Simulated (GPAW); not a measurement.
# GaSb (honeycomb monolayer): sheet polarisability

Aim: the sheet polarisability of GaSb (honeycomb monolayer), with and without local fields.

Method: LDA and many-body steps on it, plane waves, in GPAW 26.7.0.

## (1) Starting point

The cell holds 2 atoms: 1 Ga and 1 Sb. Cell: a = 4.265 Å, b = 4.265 Å, c = 11.400 Å, α = 90.0°, β = 90.0°, γ = 120.0°. Vacuum lies along c.

Coordinates:

```xyz
2
Lattice="4.2655 0.0000 0.0000 -2.1327 3.6940 0.0000 0.0000 0.0000 11.4000" Properties=species:S:1:pos:R:3
Ga    0.0000    2.4627    5.3697
Sb    2.1327    1.2313    6.0301
```

The structure was relaxed with LDA. The runs that relaxed it are not among those shown. Spin-orbit coupling is left out unless a step names it.

## (2) Empty states on the mesh, 12×12×1 mesh, 238 bands

This step: GPAW 26.7.0; DFT, LDA, plane waves, PAW.

The sums over transitions need many empty states on a uniform mesh; this step solves for them.

Input file run.py:

```python
import json
import numpy as np
from gpaw.mpi import world
from gpaw import GPAW

calc = GPAW('gs.gpw').fixed_density(kpts={'size': (12, 12, 1), 'gamma': True},
    nbands=277,
    convergence={'bands': 238},
    txt='nscf.txt')
calc.write('full.gpw', mode='all')
res = {}
kpts = calc.get_ibz_k_points()
res['kpts'] = kpts
res['eigenvalues'] = [calc.get_eigenvalues(kpt=k) for k in range(len(kpts))]
res['n_electrons'] = calc.get_number_of_electrons()

if world.rank == 0:
    with open('result.json', 'w') as f:
        json.dump(res, f, default=lambda x: x.tolist())
```

The run is started by

```sh
$ mpirun -n 8 gpaw python run.py
```

Numbers of over 12 decimals in the logs are rounded to 6 here.

What it wrote:

```text
Diagonalizing LCAO Hamiltonian
Converting LCAO to pw mode
convergence criteria:
- Maximum integral of absolute [eigenst]ate change: 4e-08 eV^2 / valence electron
maximum number of iterations: 100

SCF iterations
|iter     |     time |      energy | eigst |  dens |
|iter:   1|  |             | +4.63 |       |
|iter:   2|  |             | +3.42 |       |
|iter:   3|  |             | +2.32 |       |
[...]
|iter:  15|  |             | -6.91 |       |
|iter:  16|  |             | -7.19 |       |
|iter:  17|  |             | -7.56c|       |
SCF steps: 17
  __  _  _
 | _ |_)|_||  |
 |__||  | ||/\| - 26.7.0

Input parameters:
  mode=PW(ecut=450.000000),
  convergence={'bands': 238},
  gpts=array([21, 21, 56]),
  kpts=MonkhorstPack(size=(12, 12, 1), gamma=True),
  maxiter=100,
  nbands=277,
  occupations=Occupations(name='fermi-dirac', width=0.001, fixmagmom=False),
  parallel={},
  xc=XC(name='LDA')
# Writing to full.gpw (mode='all')
  [... matrices ...]

timing:  # [seconds]
  Total: 0.340  # ━━━━━━━━━━━━━━━━━━━━━━━━━━━━━━━━━━━━━━━━━━━━━━━━━━━━━━━━━━━
```

The job ended after 77 s (8 MPI ranks of Intel Xeon 6975P-C (Granite Rapids), shared host; peak memory 1.9 GiB; 10 min of CPU time).

Numbers from this step:

```
gap                                                           : 1.061 eV
k of the valence top                                          : 0, 0, 0
k of the conduction bottom                                    : 0, 0, 0
least direct gap                                              : 1.061 eV
k points computed                                             : 19
lowest point of the top converged band, above the valence top : 66.7556 eV
```

On this mesh the gap is 1.061 eV.

## (3) RPA response

The response function is computed on a frequency grid, with local fields up to the given cutoff.

This step: linear response, RPA, on LDA, plane waves, PAW.

Input file run.py:

```python
import json
import numpy as np
from gpaw.mpi import world
from gpaw.response.df import DielectricFunction

df = DielectricFunction('full.gpw',
    ecut=50,
    nbands=238,
    eta=0.2,
    frequencies={'type': 'nonlinear', 'domega0': 0.05, 'omega2': 10.0},
    intraband=False,
    truncation='2D',
    txt='df.txt')
res = {'optical': {}, 'eels': []}
for d in 'x':
    y0, y = df.get_polarizability(direction=d, xc='RPA', filename=None)
    res['optical'][d] = [y0.real, y0.imag, y.real, y.imag]
res['w'] = df.get_frequencies()
for q_c in [[0.0833333333, 0, 0], [0.25, 0, 0], [0.5, 0, 0], [0.75, 0, 0], [1.25, 0, 0]]:
    res['eels'].append(df.get_eels_spectrum(q_c=q_c, xc='RPA', filename=None))

if world.rank == 0:
    with open('result.json', 'w') as f:
        json.dump(res, f, default=lambda x: x.tolist())
```

The run is started by

```sh
$ mpirun -n 8 gpaw python run.py
```

What it wrote:

```text
Using integrator: PointIntegrator
NonLinearFrequencyDescriptor(from 0.000 to 97.483 eV, 388 points)
Nonperiodic BCs:  [False False  True]
Using integrator: PointIntegrator
NonLinearFrequencyDescriptor(from 0.000 to 97.483 eV, 388 points)
Nonperiodic BCs:  [False False  True]

Calculating chi0 body with:
    Ground state adapter containing:
    Number of spins: 1
    Number of kpoints: 144
    Number of irreducible kpoints: 19
    Number of completely occupied states: 9
    Number of partially occupied states: 9
    Occupied states memory: 3.391479 M / cpu

    Linear response parametrization:
    q_c: [0.0, 0.0, 0.0]
    Number of frequency points: 388
    Planewave cutoff: 50.0
    Number of bands: 238
    Number of planewaves: 151
    Broadening (eta): 0.2
    comm.size: 8
    kncomm.size: 8
    blockcomm.size: 1

    Memory estimate of potentially large arrays:
        chi0_wGG: 134.991272 M / cpu
Integrating chi0 body.

Symmetries of q_c:
    Direct symmetries (Uq -> q): 6
    Indirect symmetries (TUq -> q): 6
In total 12 allowed symmetries.

  [... matrices ...]
19 groups of equivalent kpoints. 86.805556% reduction.

Integral kind: spectral function

Calculating chi0 optical extensions with:
    Ground state adapter containing:
    Number of spins: 1
    Number of kpoints: 144
    Number of irreducible kpoints: 19
    Number of completely occupied states: 9
    Number of partially occupied states: 9
    Occupied states memory: 3.391479 M / cpu

    Linear response parametrization:
    Number of frequency points: 388
    Planewave cutoff: 50.0
    Number of bands: 238
    Number of planewaves: 151
    Broadening (eta): 0.2
Integrating chi0 head and wings.

Symmetries of q_c:
    Direct symmetries (Uq -> q): 6
    Indirect symmetries (TUq -> q): 6
In total 12 allowed symmetries.

  [... matrices ...]
19 groups of equivalent kpoints. 86.805556% reduction.

Integral kind: spectral function wings

Calculating chi0 body with:
    Ground state adapter containing:
    Number of spins: 1
    Number of kpoints: 144
    Number of irreducible kpoints: 19
    Number of completely occupied states: 9
    Number of partially occupied states: 9
    Occupied states memory: 3.391479 M / cpu

    Linear response parametrization:
    q_c: [0.0833333333, 0.0, 0.0]
    Number of frequency points: 388
    Planewave cutoff: 50.0
    Number of bands: 238
    Number of planewaves: 149
    Broadening (eta): 0.2
    comm.size: 8
    kncomm.size: 8
    blockcomm.size: 1

    Memory estimate of potentially large arrays:
        chi0_wGG: 131.439026 M / cpu
Integrating chi0 body.

Symmetries of q_c:
    Direct symmetries (Uq -> q): 2
    Indirect symmetries (TUq -> q): 0
In total 2 allowed symmetries.

  [... matrices ...]
78 groups of equivalent kpoints. 45.833333% reduction.

Integral kind: spectral function

[... 4 further calls ...]
```

It took 62 s on 8 MPI ranks; peak memory 5 GiB.

Numbers from this step:

| Property | Result |
| --- | --- |
| static polarisability of the sheet (Å) | 6.348 |
| the same without local fields | 7.015 |

The static value is 6.35.

The Im polarisability of the sheet has structure finer than the step of the table below, so its rows give means over 1 eV, whole bins alone (the curve runs from 0 to 39.8 eV). Peaks (eV: height): xx, no local fields 2.0: 8.00, 3.0: 7.76; xx, local fields 2.0: 7.24, 3.0: 6.91.

RPA, broadening 0.2 eV. Table of Im polarisability of the sheet by photon energy; means over each step:

```csv
photon energy (eV),"xx, no local fields (Å)","xx, local fields (Å)"
1,3.40,3.08
2,6.19,5.50
3,5.96,5.25
4,4.40,3.97
5,2.27,2.20
6,1.42,1.40
7,0.651,0.677
8,0.455,0.508
9,0.229,0.251
10,0.212,0.219
11,0.143,0.148
12,0.117,0.118
13,0.0861,0.0989
14,0.0675,0.0697
15,0.0593,0.0636
16,0.0489,0.0576
17,0.0339,0.0509
18,0.0277,0.0365
19,0.0257,0.0297
20,0.0231,0.0294
21,0.0183,0.0263
22,0.0154,0.0219
23,0.0138,0.0202
24,0.0114,0.0178
25,0.0109,0.0158
26,0.00955,0.0147
27,0.00847,0.0123
28,0.00773,0.0103
29,0.0152,0.0140
30,0.0281,0.0244
31,0.0198,0.0210
32,0.0148,0.0156
33,0.0180,0.0173
34,0.0188,0.0187
35,0.0181,0.0187
36,0.0141,0.0146
37,0.0139,0.0138
38,0.0145,0.0141
39,0.0154,0.0155
```

## (4) RPA response, local-field cutoff (12×12×1 mesh, 238 bands, screening to 15 eV, broadening 0.2 eV)

Edit run.py of step 3 so:

```diff
@@ -6,3 +6,3 @@
 df = DielectricFunction('full.gpw',
-    ecut=50,
+    ecut=15,
     nbands=238,
@@ -18,3 +18,3 @@
 res['w'] = df.get_frequencies()
-for q_c in [[0.0833333333, 0, 0], [0.25, 0, 0], [0.5, 0, 0], [0.75, 0, 0], [1.25, 0, 0]]:
+for q_c in [[0.5, 0, 0]]:
     res['eels'].append(df.get_eels_spectrum(q_c=q_c, xc='RPA', filename=None))
```

The run is started by

```sh
$ mpirun -n 8 gpaw python run.py
```

What it wrote:

```text
Using integrator: PointIntegrator
NonLinearFrequencyDescriptor(from 0.000 to 97.483 eV, 388 points)
Nonperiodic BCs:  [False False  True]
Using integrator: PointIntegrator
NonLinearFrequencyDescriptor(from 0.000 to 97.483 eV, 388 points)
Nonperiodic BCs:  [False False  True]

Calculating chi0 body with:
    Ground state adapter containing:
    Number of spins: 1
    Number of kpoints: 144
    Number of irreducible kpoints: 19
    Number of completely occupied states: 9
    Number of partially occupied states: 9
    Occupied states memory: 3.391479 M / cpu

    Linear response parametrization:
    q_c: [0.0, 0.0, 0.0]
    Number of frequency points: 388
    Planewave cutoff: 15.0
    Number of bands: 238
    Number of planewaves: 25
    Broadening (eta): 0.2
    comm.size: 8
    kncomm.size: 8
    blockcomm.size: 1

    Memory estimate of potentially large arrays:
        chi0_wGG: 3.700256 M / cpu
Integrating chi0 body.

Symmetries of q_c:
    Direct symmetries (Uq -> q): 6
    Indirect symmetries (TUq -> q): 6
In total 12 allowed symmetries.

  [... matrices ...]
19 groups of equivalent kpoints. 86.805556% reduction.

Integral kind: spectral function

Calculating chi0 optical extensions with:
    Ground state adapter containing:
    Number of spins: 1
    Number of kpoints: 144
    Number of irreducible kpoints: 19
    Number of completely occupied states: 9
    Number of partially occupied states: 9
    Occupied states memory: 3.391479 M / cpu

    Linear response parametrization:
    Number of frequency points: 388
    Planewave cutoff: 15.0
    Number of bands: 238
    Number of planewaves: 25
    Broadening (eta): 0.2
Integrating chi0 head and wings.

Symmetries of q_c:
    Direct symmetries (Uq -> q): 6
    Indirect symmetries (TUq -> q): 6
In total 12 allowed symmetries.

  [... matrices ...]
19 groups of equivalent kpoints. 86.805556% reduction.

Integral kind: spectral function wings

Calculating chi0 body with:
    Ground state adapter containing:
    Number of spins: 1
    Number of kpoints: 144
    Number of irreducible kpoints: 19
    Number of completely occupied states: 9
    Number of partially occupied states: 9
    Occupied states memory: 3.391479 M / cpu

    Linear response parametrization:
    q_c: [0.5, 0.0, 0.0]
    Number of frequency points: 388
    Planewave cutoff: 15.0
    Number of bands: 238
    Number of planewaves: 24
    Broadening (eta): 0.2
    comm.size: 8
    kncomm.size: 8
    blockcomm.size: 1

    Memory estimate of potentially large arrays:
        chi0_wGG: 3.41015625 M / cpu
Integrating chi0 body.

Symmetries of q_c:
    Direct symmetries (Uq -> q): 2
    Indirect symmetries (TUq -> q): 2
In total 4 allowed symmetries.

  [... matrices ...]
43 groups of equivalent kpoints. 70.138889% reduction.

Integral kind: spectral function
```

Run time: 17 s. Hardware: 8 MPI ranks; peak memory 3 GiB.

This step gave:

| Quantity | Value |
| --- | --- |
| static polarisability of the sheet (Å) | 6.639 |
| the same without local fields | 7.015 |

The static value is 6.64.

The Im polarisability of the sheet has structure finer than the step of the table below, so its rows give means over 1 eV, whole bins alone (the curve runs from 0 to 39.8 eV). Peaks (eV: height): xx, no local fields 2.0: 8.00, 3.0: 7.76; xx, local fields 2.0: 7.60, 3.0: 7.32.

RPA, broadening 0.2 eV. Im polarisability of the sheet against photon energy; means over each step:

```csv
photon energy (eV),"xx, no local fields (Å)","xx, local fields (Å)"
1,3.40,3.25
2,6.19,5.79
3,5.96,5.62
4,4.40,4.02
5,2.27,2.10
6,1.42,1.35
7,0.651,0.653
8,0.455,0.482
9,0.229,0.241
10,0.212,0.212
11,0.143,0.145
12,0.117,0.117
13,0.0861,0.0974
14,0.0675,0.0708
15,0.0593,0.0653
16,0.0489,0.0605
17,0.0339,0.0494
18,0.0277,0.0354
19,0.0257,0.0302
20,0.0231,0.0303
21,0.0183,0.0273
22,0.0154,0.0225
23,0.0138,0.0205
24,0.0114,0.0174
25,0.0109,0.0153
26,0.00955,0.0135
27,0.00847,0.0109
28,0.00773,0.00925
29,0.0152,0.0143
30,0.0281,0.0269
31,0.0198,0.0218
32,0.0148,0.0159
33,0.0180,0.0183
34,0.0188,0.0197
35,0.0181,0.0195
36,0.0141,0.0152
37,0.0139,0.0146
38,0.0145,0.0150
39,0.0154,0.0161
```

## (5) RPA response, fewer bands (12×12×1 mesh, 14 bands, screening to 50 eV, broadening 0.2 eV)

Edit run.py of step 4 so:

```diff
@@ -6,4 +6,4 @@
 df = DielectricFunction('full.gpw',
-    ecut=15,
-    nbands=238,
+    ecut=50,
+    nbands=14,
     eta=0.2,
@@ -18,3 +18,3 @@
 res['w'] = df.get_frequencies()
-for q_c in [[0.5, 0, 0]]:
+for q_c in []:
     res['eels'].append(df.get_eels_spectrum(q_c=q_c, xc='RPA', filename=None))
```

The run is started by

```sh
$ mpirun -n 8 gpaw python run.py
```

What it wrote:

```text
Using integrator: PointIntegrator
NonLinearFrequencyDescriptor(from 0.000 to 35.379 eV, 288 points)
Nonperiodic BCs:  [False False  True]
Using integrator: PointIntegrator
NonLinearFrequencyDescriptor(from 0.000 to 35.379 eV, 288 points)
Nonperiodic BCs:  [False False  True]

Calculating chi0 body with:
    Ground state adapter containing:
    Number of spins: 1
    Number of kpoints: 144
    Number of irreducible kpoints: 19
    Number of completely occupied states: 9
    Number of partially occupied states: 9
    Occupied states memory: 3.391479 M / cpu

    Linear response parametrization:
    q_c: [0.0, 0.0, 0.0]
    Number of frequency points: 288
    Planewave cutoff: 50.0
    Number of bands: 14
    Number of planewaves: 151
    Broadening (eta): 0.2
    comm.size: 8
    kncomm.size: 8
    blockcomm.size: 1

    Memory estimate of potentially large arrays:
        chi0_wGG: 100.19970703125 M / cpu
Integrating chi0 body.

Symmetries of q_c:
    Direct symmetries (Uq -> q): 6
    Indirect symmetries (TUq -> q): 6
In total 12 allowed symmetries.

  [... matrices ...]
19 groups of equivalent kpoints. 86.805556% reduction.

Integral kind: spectral function

Calculating chi0 optical extensions with:
    Ground state adapter containing:
    Number of spins: 1
    Number of kpoints: 144
    Number of irreducible kpoints: 19
    Number of completely occupied states: 9
    Number of partially occupied states: 9
    Occupied states memory: 3.391479 M / cpu

    Linear response parametrization:
    Number of frequency points: 288
    Planewave cutoff: 50.0
    Number of bands: 14
    Number of planewaves: 151
    Broadening (eta): 0.2
Integrating chi0 head and wings.

Symmetries of q_c:
    Direct symmetries (Uq -> q): 6
    Indirect symmetries (TUq -> q): 6
In total 12 allowed symmetries.

  [... matrices ...]
19 groups of equivalent kpoints. 86.805556% reduction.

Integral kind: spectral function wings
```

Elapsed: 6.3 s, on 8 MPI ranks; peak memory 3.7 GiB; 47 s of CPU time.

Numbers from this step:

| Item | Value |
| --- | --- |
| static polarisability of the sheet (Å) | 6.261 |
| the same without local fields | 6.962 |

[end of part 1 of 2]

[Paths, hosts, dates, memory and timing lines, banners, echoed tables and standing remarks are left out of the program output.]

[Logs are printed without paths, hosts, clocks, repeated set-up lines and the standing remarks that a program may print on its own settings, such as how far it seeks lower states.]

[Runs of the session that timed out or met a known fault of the program may be left out.]

[Hosts, paths, dates, database ids (printed as entryN), source tags and the programs' standing remarks are cut or masked in the printed files.]
